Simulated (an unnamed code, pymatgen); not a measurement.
# Powder indexing, worked

The list is the powder pattern of one crystalline phase, taken with Cu Kα (mean) X-rays, λ = 1.54184 Å. Its formula is CdCu2Si2. Its calculated density is 6.43 g/cm³.

Simulated with pymatgen: kinematic powder X-ray diffraction, neutral independent atoms without anomalous dispersion, Lorentz-polarisation factor of an unpolarised beam without monochromator; isotropic B of 1.4 Å² (Cd), 1.36 Å² (Cu) and 1.67 Å² (Si). Listed are lines of intensity 0.1 or more between 5° and 75°.

```tsv
2θ (°)	I
17.619	0.7
24.513	23.2
32.522	1.2
35.309	36.9
35.673	16.6
37.224	100.0
46.657	33.8
49.039	3.5
50.248	0.1
51.067	14.0
53.399	4.7
54.703	0.2
59.840	12.4
60.084	11.3
65.102	11.3
68.115	8.5
69.699	1.5
71.653	8.1
73.584	0.7
74.682	0.2
```

Q: What are the crystal system, the lattice parameters and the possible space groups?

The lines index on tetragonal axes, where 1/d² = (h² + k²)/a² + l²/c². Least squares over the listed lines gives 1/a² = 0.065964 and 1/c² = 0.009866 Å⁻².

| 2θ (°) | 1/d² obs | hkl | 1/d² calc |
| --- | --- | --- | --- |
| 17.619 | 0.03947 | 002 | 0.03947 |
| 24.513 | 0.07583 | 101 | 0.07583 |
| 32.522 | 0.13193 | 110 | 0.13193 |
| 35.309 | 0.15476 | 103 | 0.15476 |
| 35.673 | 0.15786 | 004 | 0.15786 |
| 37.224 | 0.17139 | 112 | 0.17139 |
| 46.657 | 0.26386 | 200 | 0.26386 |
| 49.039 | 0.28979 | 114 | 0.28979 |
| 50.248 | 0.30332 | 202 | 0.30332 |
| 51.067 | 0.31262 | 105 | 0.31262 |
| 53.399 | 0.33968 | 211 | 0.33969 |
| 54.703 | 0.35518 | 006 | 0.35519 |
| 59.840 | 0.41862 | 213 | 0.41862 |
| 60.084 | 0.42172 | 204 | 0.42172 |
| 65.102 | 0.48711 | 116 | 0.48711 |
| 68.115 | 0.52771 | 220 | 0.52771 |
| 69.699 | 0.54941 | 107 | 0.54941 |
| 71.653 | 0.57648 | 215 | 0.57648 |
| 73.584 | 0.60354 | 301 | 0.60354 |
| 74.682 | 0.61905 | 206 | 0.61904 |

Cell: a = 3.8936 Å, c = 10.0675 Å; volume 152.6 Å³.

All indices obey h+k+l=2n, so the lattice is body-centred (I). The space group sets no further condition on zones or rows. Absences alone leave I4, I-4, I4/m, I422, I4mm, I-4m2, I-42m and I4/mmm; intensities must choose among them.

Z = ρV/(1.6605 M) = 6.43 × 152.6/(1.6605 × 295.67) = 2.00, so Z = 2.

The structure behind the pattern is CdCu₂Si₂ in I4/mmm (no. 139):

```csv
site,atom,x,y,z
2a,Cd,0,0,0
4d,Cu,1/2,0,1/4
4e,Si,1/2,1/2,0.1147
```

The structure is made up (other elements in a known structure type) and was relaxed with DFT (PBEsol) in that symmetry; it need not be stable.

What the underlying runs cost (CdCu2Si2), all on 4 threads of Arm Neoverse V1, shared host:

| program | run | level | atoms | k-mesh | cutoff | wall time |
| --- | --- | --- | --- | --- | --- | --- |
| pymatgen | X-ray powder pattern | – | – | – | – | 1.6 s |
| unnamed code | cell relaxation | PBEsol, spin-polarised | 5 | 9×9×9 | 420 eV | 67 s |

[Logs are printed without paths, hosts, clocks, repeated set-up lines and the standing remarks that a program may print on its own settings, such as how far it seeks lower states.]

[A formula made up here can match a known compound.]
